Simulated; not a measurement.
# Simulated STM of Cr(100)-(3x1) missing row

Aim: Tersoff-Hamann images and vacuum spectra of Cr(100)-(3x1) missing row.

Calculated with an electronic-structure code; plane-wave DFT, PBE-D3(BJ), built-in PAW, in the first sound run; inputs show where later runs differ.

## Step 1: Set-up

The cell holds 14 atoms: 14 Cr. Cell: a = 8.640 Å, b = 2.880 Å, c = 22.760 Å, α = 90.0°, β = 90.0°, γ = 90.0°. Vacuum lies along c.

Structure file:

```cif
data_structure
_symmetry_space_group_name_H-M 'P 1'
_symmetry_Int_Tables_number 1
_cell_length_a 8.6400
_cell_length_b 2.8800
_cell_length_c 22.7600
_cell_angle_alpha 90.000
_cell_angle_beta 90.000
_cell_angle_gamma 90.000
_cell_volume 566.34
loop_
_atom_site_label
_atom_site_type_symbol
_atom_site_fract_x
_atom_site_fract_y
_atom_site_fract_z
_atom_site_occupancy
Cr1 Cr 0.00000 0.00000 0.37346 1
Cr2 Cr 0.33333 0.00000 0.37346 1
Cr3 Cr 0.66667 0.00000 0.37346 1
Cr4 Cr 0.16667 0.50000 0.43673 1
Cr5 Cr 0.50000 0.50000 0.43673 1
Cr6 Cr 0.83333 0.50000 0.43673 1
Cr7 Cr 0.00000 0.00000 0.50000 1
Cr8 Cr 0.33333 0.00000 0.50000 1
Cr9 Cr 0.66667 0.00000 0.50000 1
Cr10 Cr 0.16667 0.50000 0.56327 1
Cr11 Cr 0.50000 0.50000 0.56327 1
Cr12 Cr 0.83333 0.50000 0.56327 1
Cr13 Cr 0.00000 0.00000 0.62654 1
Cr14 Cr 0.33333 0.00000 0.62654 1
```

## Step 2: Relaxing the slab

The structure is relaxed first, because levels and dipoles at a surface follow the positions of the outer atoms.

Contents of input.yaml:

```yaml
crystal:
  lattice:
    - [8.64, 0.0, 0.0]
    - [0.0, 2.88, 0.0]
    - [0.0, 0.0, 22.76]
  atoms:
    - { symbol: Cr, position: [0.0, 0.0, 0.3734622144], spin: 2.0 }
    - { symbol: Cr, position: [0.33333333, 0.0, 0.3734622144], spin: 2.0 }
    - { symbol: Cr, position: [0.66666667, 0.0, 0.3734622144], spin: 2.0 }
    - { symbol: Cr, position: [0.16666667, 0.5, 0.4367311072], spin: -2.0 }
    - { symbol: Cr, position: [0.5, 0.5, 0.4367311072], spin: -2.0 }
    - { symbol: Cr, position: [0.83333333, 0.5, 0.4367311072], spin: -2.0 }
    - { symbol: Cr, position: [0.0, 0.0, 0.5], spin: 2.0 }
    - { symbol: Cr, position: [0.33333333, 0.0, 0.5], spin: 2.0 }
    - { symbol: Cr, position: [0.66666667, 0.0, 0.5], spin: 2.0 }
    - { symbol: Cr, position: [0.16666667, 0.5, 0.5632688928], spin: -2.0 }
    - { symbol: Cr, position: [0.5, 0.5, 0.5632688928], spin: -2.0 }
    - { symbol: Cr, position: [0.83333333, 0.5, 0.5632688928], spin: -2.0 }
    - { symbol: Cr, position: [0.0, 0.0, 0.6265377856], spin: 2.0 }
    - { symbol: Cr, position: [0.33333333, 0.0, 0.6265377856], spin: 2.0 }
magnetization:
  spin_polarized: true
kpoints:
  mp_grid: { grid: [4, 10, 1] }
hamiltonian:
  xc: pbe
  dispersion: d3bj
scf:
  occupations: { method: fermi_dirac, width: 0.1 }
  convergence: { dr2_threshold: 1.0e-08 }
efield:
  axis: 3
  dipole_correction: true
  ramp_position: 0.97
  ramp_width: 0.06
relax:
  f_tol: 0.015
  max_steps: 90
  constraints: [{ sites: [0, 1, 2, 3, 4, 5] }]
output:
  write_potential: true
  write_density: true
  volumetric_format: npy
```

Command:

```bash
> dft run input.yaml --threads 4 --pin off --max-ram 12288MiB --backend cpu --events-out ev --progress --plain --runs-dir out
```

Numbers of over 12 decimals in the logs are rounded to 6 here.

Log:

```text
Engine: dft, aarch64-unknown-linux-gnu
Pseudopotentials: kind: paw
Pseudopotential: Cr, paw, valence charge 14, recommended cutoff 420 eV (normal), Cr.paw
Functional definition: PBE
  parameter kappa = 0.804
  parameter beta = 0.066725
  exchange = pbe_x(kappa = kappa, mu = beta*pi^2/3)
  correlation = pbe_c(beta = beta)
Crystal: 14 atoms, lattice volume = 566.342 Å³
Basis set: ecut = 420 eV, 11053 PW (Γ), exchange–correlation on 120×40×320 points (8 copies of the dense FFT grid, shifted against one another)
Bands: 135, of which v1, the nominal top of the filled ones, is band 98 counted from 1 (97 counted from 0)
Symmetry: 4 space group operations
k-points: 18 of 40
Non-local potential: Cr, projectors of the file, l = 0: 3, l = 1: 2, l = 2: 3, l = 3: 1
PAW form: soft (Blöchl's): semilocal exchange-correlation on the pseudo side does not see the compensation charge
PAW one-centre angular grid: Cr, 590 points (default); XC on 64 Gauss nodes
Initial density: superposition of atomic densities (neutral atoms: chi_scale 0, normalization atom)
Starting moments: Σ|m| = 28 μB on 14 of 14 sites
Initial wavefunctions: pseudopotential atomic-orbital guess
Functional: x = pbe(κ = 0.804, μ = 0.219515), c = pbe(β = 0.066725)
SCF iter   1: F=—  HF=-47308.668166 eV  |F-HF|=—  |Δ(HF+E_count)|=         —  Δρ=5.83e-2 (↑5.47e-2 ↓5.83e-2)  dr2=9.17e1  dr2_m=1.17e0  M=4.885 μB ∫|m|=22.259 μB  β_m=1.00  ethr=3.10e-3  p=0.000 e·Å  D=7.40e-7 V/Å  ΔV_dip=-0.00 eV  dr2_dipole=1.58e-4  V_vac-E_F(+/−)=6.14/6.14 eV  ⟨swp⟩=8.7  Hψ=23224  notcnv=0
Mixer restart at iter 1: flushing history
efield: sawtooth ramp at fractional position 0.9700 (set: `efield.ramp_position`, or a place that a band, a saddle search or an elastic batch's reference lends), width 0.0600; the density the first Hamiltonian is built on has a dipole p = 0.000 e·Å; the dipole correction subtracts the counter field D = 7.40e-7 V/Å, which shifts the + side's vacuum level by -0.00 eV against the − side's; the planar-averaged density in the ramp window peaks in size at 5.8e-6 e/Å³
preconditioner: auto → LDOS  [metal: Δε(μ)=0.011 eV  Ē_g=4.638 eV  σ=0.100 eV  W_gap=0.03  n_scr=92 (ndim 8)  ℏωp=14.3 eV  f_vac=0.601  D(μ)=10.66/eV (n_scr^D=56)]
spin=Collinear: LDOS preconditioning applied to the charge; magnetization (m = ρ↑ − ρ↓) channel mixes plain (no charge-response kernel on spin).
SCF iter   2: F=—  HF=-47284.227916 eV  |F-HF|=—  |Δ(HF+E_count)|=    2.44e1  Δρ=2.26e-2 (↑1.73e-2 ↓2.26e-2)  dr2=1.32e1  dr2_m=4.84e-1  M=5.376 μB ∫|m|=24.274 μB  β_m=0.35  ethr=3.10e-3  p=0.004 e·Å  D=1.24e-3 V/Å  ΔV_dip=-0.03 eV  dr2_dipole=4.28e-2  V_vac-E_F(+/−)=5.03/5.06 eV  ⟨swp⟩=3.2  Hψ=12661  notcnv=0  defer=40
density mixer auto → msr1: a metal under ldos (density of states about μ 2.43 of a free-electron gas's, 92 screened modes)
SCF iter   3: F=—  HF=-47282.026342 eV  |F-HF|=—  |Δ(HF+E_count)|=    2.20e0  Δρ=1.47e-2 (↑1.28e-2 ↓1.47e-2)  dr2=1.10e0  dr2_m=7.00e-1  M=5.836 μB ∫|m|=25.146 μB  β_m=0.60  ethr=3.10e-3  p=0.015 e·Å  D=4.80e-3 V/Å  ΔV_dip=-0.11 eV  dr2_dipole=1.42e-2  V_vac-E_F(+/−)=4.27/4.38 eV  ⟨swp⟩=2.4  Hψ=8365  notcnv=0  defer=16
SCF iter   4: F=—  HF=-47282.442883 eV  |F-HF|=—  |Δ(HF+E_count)|=   4.17e-1  Δρ=6.80e-3 (↑6.80e-3 ↓6.66e-3)  dr2=5.35e-2  dr2_m=2.22e-1  M=6.640 μB ∫|m|=26.118 μB  β_m=0.80  ethr=5.59e-4  p=0.020 e·Å  D=6.54e-3 V/Å  ΔV_dip=-0.15 eV  dr2_dipole=5.43e-3  V_vac-E_F(+/−)=3.82/3.97 eV  ⟨swp⟩=3.1  Hψ=8463  notcnv=0  defer=16
SCF iter   5: F=—  HF=-47283.617594 eV  |F-HF|=—  |Δ(HF+E_count)|=         —  Δρ=2.20e-2 (↑2.20e-2 ↓1.88e-2)  dr2=2.73e-1  dr2_m=2.11e0  M=8.410 μB ∫|m|=31.284 μB  β_m=1.00  ethr=2.73e-5  p=0.009 e·Å  D=2.78e-3 V/Å  ΔV_dip=-0.06 eV  dr2_dipole=7.00e-5  V_vac-E_F(+/−)=3.73/3.79 eV  ⟨swp⟩=3.1  Hψ=11607  notcnv=0  defer=15  κ⁻¹=7.4e-4(r=3)
SCF iter   6: F=—  HF=-47283.213055 eV  |F-HF|=—  |Δ(HF+E_count)|=   4.05e-1  Δρ=7.84e-3 (↑7.84e-3 ↓6.54e-3)  dr2=6.61e-1  dr2_m=1.47e-1  M=8.518 μB ∫|m|=32.304 μB  β_m=0.80  ethr=2.55e-5  p=-0.009 e·Å  D=-2.82e-3 V/Å  ΔV_dip=0.06 eV  dr2_dipole=5.10e-2  V_vac-E_F(+/−)=3.83/3.76 eV  ⟨swp⟩=3.3  Hψ=12396  notcnv=0  defer=16
SCF iter   7: F=—  HF=-47283.091038 eV  |F-HF|=—  |Δ(HF+E_count)|=   1.22e-1  Δρ=2.88e-3 (↑2.88e-3 ↓1.62e-3)  dr2=9.96e-2  dr2_m=1.60e-2  M=8.393 μB ∫|m|=31.587 μB  β_m=0.69  ethr=2.55e-5  p=-0.002 e·Å  D=-6.85e-4 V/Å  ΔV_dip=0.02 eV  dr2_dipole=9.34e-4  V_vac-E_F(+/−)=3.86/3.84 eV  ⟨swp⟩=2.8  Hψ=10922  notcnv=0  defer=34
SCF iter   8: F=—  HF=-47283.075040 eV  |F-HF|=—  |Δ(HF+E_count)|=   1.60e-2  Δρ=9.44e-4 (↑6.53e-4 ↓9.44e-4)  dr2=1.11e-2  dr2_m=1.76e-3  M=8.418 μB ∫|m|=31.597 μB  β_m=0.61  ethr=2.55e-5  p=-0.003 e·Å  D=-8.02e-4 V/Å  ΔV_dip=0.02 eV  dr2_dipole=1.06e-5  V_vac-E_F(+/−)=3.80/3.78 eV  ⟨swp⟩=2.1  Hψ=9643  notcnv=0  defer=35
SCF iter   9: F=—  HF=-47283.073453 eV  |F-HF|=—  |Δ(HF+E_count)|=   1.59e-3  Δρ=4.40e-4 (↑4.40e-4 ↓3.66e-4)  dr2=1.33e-3  dr2_m=7.41e-4  M=8.449 μB ∫|m|=31.684 μB  β_m=0.70  ethr=5.67e-6  p=-0.004 e·Å  D=-1.21e-3 V/Å  ΔV_dip=0.03 eV  dr2_dipole=2.13e-6  V_vac-E_F(+/−)=3.78/3.76 eV  ⟨swp⟩=2.6  Hψ=7646  notcnv=0  defer=34
SCF iter  10: F=—  HF=-47283.073724 eV  |F-HF|=—  |Δ(HF+E_count)|=   2.71e-4  Δρ=2.18e-4 (↑1.40e-4 ↓2.18e-4)  dr2=5.31e-4  dr2_m=8.66e-5  M=8.472 μB ∫|m|=31.759 μB  β_m=0.68  ethr=6.78e-7  p=-0.006 e·Å  D=-1.90e-3 V/Å  ΔV_dip=0.04 eV  dr2_dipole=4.66e-6  V_vac-E_F(+/−)=3.77/3.72 eV  ⟨swp⟩=3.0  Hψ=8416  notcnv=0  defer=34
SCF iter  11: F=—  HF=-47283.073767 eV  |F-HF|=—  |Δ(HF+E_count)|=   4.31e-5  Δρ=1.29e-4 (↑1.22e-4 ↓1.29e-4)  dr2=1.39e-4  dr2_m=4.96e-5  M=8.476 μB ∫|m|=31.767 μB  β_m=0.64  ethr=2.71e-7  p=-0.006 e·Å  D=-2.07e-3 V/Å  ΔV_dip=0.05 eV  dr2_dipole=2.37e-7  V_vac-E_F(+/−)=3.76/3.72 eV  ⟨swp⟩=2.1  Hψ=7958  notcnv=0  defer=34
SCF iter  12: F=—  HF=-47283.073773 eV  |F-HF|=—  |Δ(HF+E_count)|=   5.90e-6  Δρ=6.04e-5 (↑6.02e-5 ↓6.04e-5)  dr2=1.24e-5  dr2_m=1.62e-5  M=8.478 μB ∫|m|=31.771 μB  β_m=0.66  ethr=7.11e-8  p=-0.007 e·Å  D=-2.18e-3 V/Å  ΔV_dip=0.05 eV  dr2_dipole=3.35e-7  V_vac-E_F(+/−)=3.76/3.71 eV  ⟨swp⟩=2.5  Hψ=8335  notcnv=0  defer=34
SCF iter  13: F=—  HF=-47283.073786 eV  |F-HF|=—  |Δ(HF+E_count)|=   1.26e-5  Δρ=3.00e-5 (↑3.00e-5 ↓2.34e-5)  dr2=4.85e-6  dr2_m=2.66e-6  M=8.482 μB ∫|m|=31.782 μB  β_m=0.62  ethr=6.31e-9  p=-0.007 e·Å  D=-2.31e-3 V/Å  ΔV_dip=0.05 eV  dr2_dipole=7.29e-11  V_vac-E_F(+/−)=3.76/3.71 eV  ⟨swp⟩=3.0  Hψ=9574  notcnv=0  defer=34
[...]
SCF iter   4: F=—  HF=-47283.166339 eV  |F-HF|=—  |Δ(HF+E_count)|=   1.67e-7  Δρ=1.94e-6 (↑1.94e-6 ↓1.21e-6)  dr2=1.83e-8  dr2_m=9.29e-9  M=8.232 μB ∫|m|=30.636 μB  β_m=0.68  ethr=8.34e-11  p=-0.006 e·Å  D=-1.86e-3 V/Å  ΔV_dip=0.04 eV  dr2_dipole=1.40e-9  V_vac-E_F(+/−)=3.74/3.70 eV  ⟨swp⟩=2.0  Hψ=8477  notcnv=0  defer=32
SCF iter   5: F=—  HF=-47283.166339 eV  |F-HF|=—  |Δ(HF+E_count)|=   2.60e-8  Δρ=7.73e-7 (↑6.56e-7 ↓7.73e-7)  dr2=3.78e-9  dr2_m=1.98e-9  M=8.232 μB ∫|m|=30.635 μB  β_m=0.76  ethr=9.36e-12  p=-0.006 e·Å  D=-1.86e-3 V/Å  ΔV_dip=0.04 eV  dr2_dipole=3.87e-10  V_vac-E_F(+/−)=3.74/3.70 eV  ⟨swp⟩=3.0  Hψ=9396  notcnv=0  defer=32
SCF iter   6: F=—  HF=-47283.166339 eV  |F-HF|=—  |Δ(HF+E_count)|=   1.22e-8  Δρ=5.22e-7 (↑4.80e-7 ↓5.22e-7)  dr2=1.40e-8  dr2_m=1.16e-10  M=8.232 μB ∫|m|=30.635 μB  β_m=0.64  ethr=1.93e-12  p=-0.006 e·Å  D=-1.86e-3 V/Å  ΔV_dip=0.04 eV  dr2_dipole=1.54e-9  V_vac-E_F(+/−)=3.74/3.70 eV  ⟨swp⟩=3.2  Hψ=10148  notcnv=0  defer=32
SCF iter   7: F=-47283.166339 eV  HF=-47283.166339 eV  |F-HF|=8.25e-9  |Δ(HF+E_count)|=   1.29e-9  Δρ=4.21e-7 (↑4.21e-7 ↓4.07e-7)  dr2=8.14e-9  dr2_m=1.19e-10  M=8.232 μB ∫|m|=30.635 μB  ethr=1.93e-12  p=-0.006 e·Å  D=-1.86e-3 V/Å  ΔV_dip=0.04 eV  dr2_dipole=8.14e-10  V_vac-E_F(+/−)=3.74/3.70 eV  ⟨swp⟩=5.7  Hψ=24105  notcnv=0
WARN: dispersion: an atom stands within reach of a switch of its C6 between two reference coordination numbers of its element: through that C6 alone, e_disp changes by 0.025 eV or more while the distances to its neighbours run over a stretch of 0.05 Å that contains this geometry (sites counted from 0 in the run's list of atoms or, in a supercell that it derives, in that cell's: here a list of 14) — site 12 (Cr): coordination number 6.152 (about 5.82 to 6.48 with every neighbour 0.05 Å farther or nearer), switch near 6.223 between the references 1.827 (weight 0.99) and 10.619 (weight 0.01), e_disp changing by some 0.18 eV; [rest of the remark cut]
SCF 21 converged in 7 iterations: F = -47283.166339 eV  dr2 = 8.14e-9
relax step  21: F+E_penalty+E_count = -47283.16633897 eV  Δ(F+E_penalty+E_count) = -1.335e-5 eV  max|allowed force component| = 1.202e-2 eV/Å  Δτ_max = 0.0004 Å  (7 SCF iters, accepted)
NSCF: frozen V_eff on 18 k-points
the band table was solved once a step of the walk had ended and its energy, with any forces and stress, was formed, with the checks that follow a solve (19924 applications of the Hamiltonian). They found nothing against the state; the energy, forces and stress were not computed again (output.eigenvalues in the input reference)
WARN: The output density's exchange-correlation potential varies sharply where the density is thin. Do not read a vacuum level from v_tot or v_xc, or from such a field of the output density. On a cell that repeats whose density bears no net charge and no dipole along the vacuum's axis use v_es (v_loc + v_h of the components); under efield.dipole_correction with no amplitude use v_es + v_field, which holds any externa [...]
dispersion: the relaxed geometry stands within reach of a switch of an atom's C6, across which e_disp changes (each atom's share, over what another start of this relaxation can change, on this fixed cell, each atom moved by 0.025 Å at the most, and none along a coordinate that relax.constraints holds: site 12 (Cr), some 0.18 eV, crossed with nearer neighbours; site 13 (Cr), some 0.18 eV, crossed with nearer neighbour [...]
SCF converged after 7 iterations
Magnetization: 8.2317 μB (102.1158 up, 93.8842 down)
Absolute magnetization: 30.6354 μB (∫|ρ↑−ρ↓|, with the PAW one-centre terms)
Spin contamination: 6.9059 ħ² per cell (⟨S²⟩ above its minimum at these occupations)
Per-site moments (μB) at R_I (Å): [(2.618414, 1.028838), (2.618414, 1.028838), (2.656323, 1.028838), (-1.578577, 1.028359), (-1.602014, 1.025623), (-1.602014, 1.025623), (1.318429, 1.025623), (1.318429, 1.025623), (1.503730, 1.019825), (-1.607809, 1.022564), (-1.858676, 0.991243), (-1.858676, 0.991243), (2.436386, 0.991243), (2.436386, 0.991243)]
Free energy (F): -47283.166339 eV
Harris-Foulkes:  -47283.166339 eV  (|F-HF|=8.25e-9)
Internal energy: -47282.831083 eV  (E = F + TS)
E sigma→0 (E₀):  -47282.998711 eV
Entropy (-TS):   -0.335256 eV (-23.947 meV/atom)
Fermi energy:    3.024420 eV
Dipole field:    D = -0.001882 V/Å  (p = -0.005891 e·Å, saw-weighted, corrected)
Work function:   Φ+ = 3.7432 eV   Φ− = 3.7004 eV
Levels:          The Fermi level and band energies are counted from a zero that moves with the ramp; work functions are not
--- Per-component energies (eV) ---
  E_band       = -5165.242320
  E_kinetic    = 4792.873576
  E_local      = -280398.220052  (includes V_loc(G=0)·N_el)
  E_nonlocal   = 1137.070161
  E_hartree    = 137587.014051
  E_xc         = -1944.084177
  E_vxc        = -2478.495634  (∫ρ·V_xc dr)
  E_paw        = -16756.450121  (= ΣΔE_a)
  E_vpaw       = -3392.438726  (= ΣTr[D̂ρ^β])
  E_aug_tail   = 0.005230  (compensation charges beyond the density's cutoff)
  E_efield     = 0.000006  (sawtooth field / dipole correction)
  E_vefield    = -0.081290  (∫n·V_field dr)
  E_ewald      = 108303.706223
  E_disp       = -4.745980  (pairwise vdW)
  E_smearing   = -0.335256  (= −TS)
  E_closure    = -0.000000  (closes the sum)
  Σ components = -47283.166339   (vs F -47283.166339, Δ=0.00e0)
--- Forces (eV/Å), atoms counted from 1 ---
  atom   1  Cr     0.01380569     0.00000000     0.52421086
  atom   2  Cr    -0.01380569     0.00000000     0.52421086
  atom   3  Cr     0.00000000     0.00000000     0.42262602
  atom   4  Cr    -0.00000000     0.00000000    -0.42611498
  atom   5  Cr    -0.03567792     0.00000000    -0.52152844
  atom   6  Cr     0.03567792     0.00000000    -0.52152844
  atom   7  Cr     0.01202297     0.00000000    -0.00397194
  atom   8  Cr    -0.01202297     0.00000000    -0.00397194
  atom   9  Cr     0.00000000     0.00000000     0.00064702
  atom  10  Cr     0.00000000     0.00000000     0.00440368
  atom  11  Cr     0.00183199     0.00000000    -0.00155016
  atom  12  Cr    -0.00183199     0.00000000    -0.00155016
  atom  13  Cr     0.00443915     0.00000000     0.00209185
  atom  14  Cr    -0.00443915     0.00000000     0.00209185
  max |Σ_I F_I| component: 6.61e-5 eV/Å
--- Band table (eV; the first three rows and the last of 36) ---
  k-point 0 ↑: bands = [... 94 lower, 2.1858, 2.1899, 2.3488, 2.4190, 2.5048, 2.5623, 2.6211, 2.7094, ... 33 higher]
  k-point 1 ↑: bands = [... 94 lower, 2.1487, 2.3006, 2.3571, 2.3860, 2.4359, 2.5438, 2.5693, 2.6597, ... 33 higher]
  k-point 2 ↑: bands = [... 94 lower, 2.1124, 2.1441, 2.1726, 2.2463, 2.2486, 2.3779, 2.5263, 2.6370, ... 33 higher]
  k-point 17 ↓: bands = [... 94 lower, 3.5229, 3.5389, 3.6312, 3.9632, 3.9922, 4.0354, 4.0535, 4.0779, ... 33 higher]
--- Relaxed structure (21 steps of the walk, 12 accepted, 0 SCFs on fresh bases) ---
  F+E_penalty+E_count = -47283.16633897 eV   max|allowed force component| = 1.202e-2 eV/Å
  atoms:
    - { symbol: Cr, position: [1.6666666697544891e-9, 0.0, 0.373462] }
    - { symbol: Cr, position: [0.333333, 0.0, 0.373462] }
    - { symbol: Cr, position: [0.666667, 0.0, 0.373462] }
    - { symbol: Cr, position: [0.166667, 0.5, 0.4367311072] }
    - { symbol: Cr, position: [0.500000, 0.5, 0.4367311072] }
    - { symbol: Cr, position: [0.833333, 0.5, 0.4367311072] }
    - { symbol: Cr, position: [-0.000663539, 0.0, 0.499658] }
    - { symbol: Cr, position: [0.333997, 0.0, 0.499658] }
    - { symbol: Cr, position: [0.666667, 0.0, 0.500579] }
    - { symbol: Cr, position: [0.166667, 0.5, 0.564139] }
    - { symbol: Cr, position: [0.501428, 0.5, 0.562722] }
    - { symbol: Cr, position: [0.831906, 0.5, 0.562722] }
    - { symbol: Cr, position: [-0.00985718, 0.0, 0.622186] }
    - { symbol: Cr, position: [0.343191, 0.0, 0.622186] }
```

Run time: 38 min. Hardware: 4 threads of Arm Neoverse V1, shared host; peak memory 2.8 GiB.

The steps of the relaxation:

```csv
step,energy less that of the first step (eV),largest force component (eV/Å)
1,0.0000,1.5921
2,0.1528,0.8337
3,0.0117,0.7086
4,-0.0182,0.6722
5,-0.0383,0.5945
6,-0.0798,0.2265
7,0.0414,8.1661
8,-0.0864,0.2326
9,0.2481,0.6137
10,-0.0790,1.6222
11,-0.0908,0.1741
12,-0.0075,6.4936
13,-0.0915,0.1539
14,-0.0083,6.4476
15,-0.0918,0.1473
16,-0.0842,1.1221
17,-0.0922,0.1079
18,-0.0869,0.8303
19,-0.0924,0.0705
20,-0.0925,0.0203
21,-0.0926,0.0120
```

Relaxation steps 2, 3, 7, 9, 10, 12, 14, 16 and 1 more were tried and not accepted.

The run keeps the 4 symmetry operations that it works with, so distortions that break them were not tested.

The atoms that moved most (Å):

```csv
atom,dx,dy,dz,length
Cr14,0.085,0.000,-0.099,0.131
Cr13,-0.085,0.000,-0.099,0.131
Cr10,0.000,0.000,0.020,0.020
Cr11,0.012,0.000,-0.012,0.018
Cr12,-0.012,0.000,-0.012,0.018
Cr9,0.000,0.000,0.013,0.013
Cr8,0.006,0.000,-0.008,0.010
Cr7,-0.006,0.000,-0.008,0.010
```

This step gave:

```yaml
energy_at_zero_smearing: -47282.9987 eV
total_moment: 8.232 μB
work_function_upper_face: 3.743 eV
work_function_lower_face: 3.700 eV
dipole_along_the_normal: -0.005891 e·Å
step_between_the_vacuum_levels: 0.04285 eV
```

Site moment by atom:

```csv
atom,site moment (μB)
Cr1,2.62
Cr2,2.62
Cr3,2.66
Cr4,-1.58
Cr5,-1.60
Cr6,-1.60
Cr7,1.32
Cr8,1.32
Cr9,1.50
Cr10,-1.61
Cr11,-1.86
Cr12,-1.86
Cr13,2.44
Cr14,2.44
```

The relaxation took 21 steps and lowered the energy by 0.093 eV; the largest force on the free atoms ends at 0.012 eV/Å.

The work function of the upper face is 3.74 eV.

[end of part 1 of 3]

[Logs are printed without paths, hosts, clocks, repeated set-up lines and the standing remarks that a program may print on its own settings, such as how far it seeks lower states.]

[Hosts, paths, dates, database ids (printed as entryN), source tags and the programs' standing remarks are cut or masked in the printed files.]
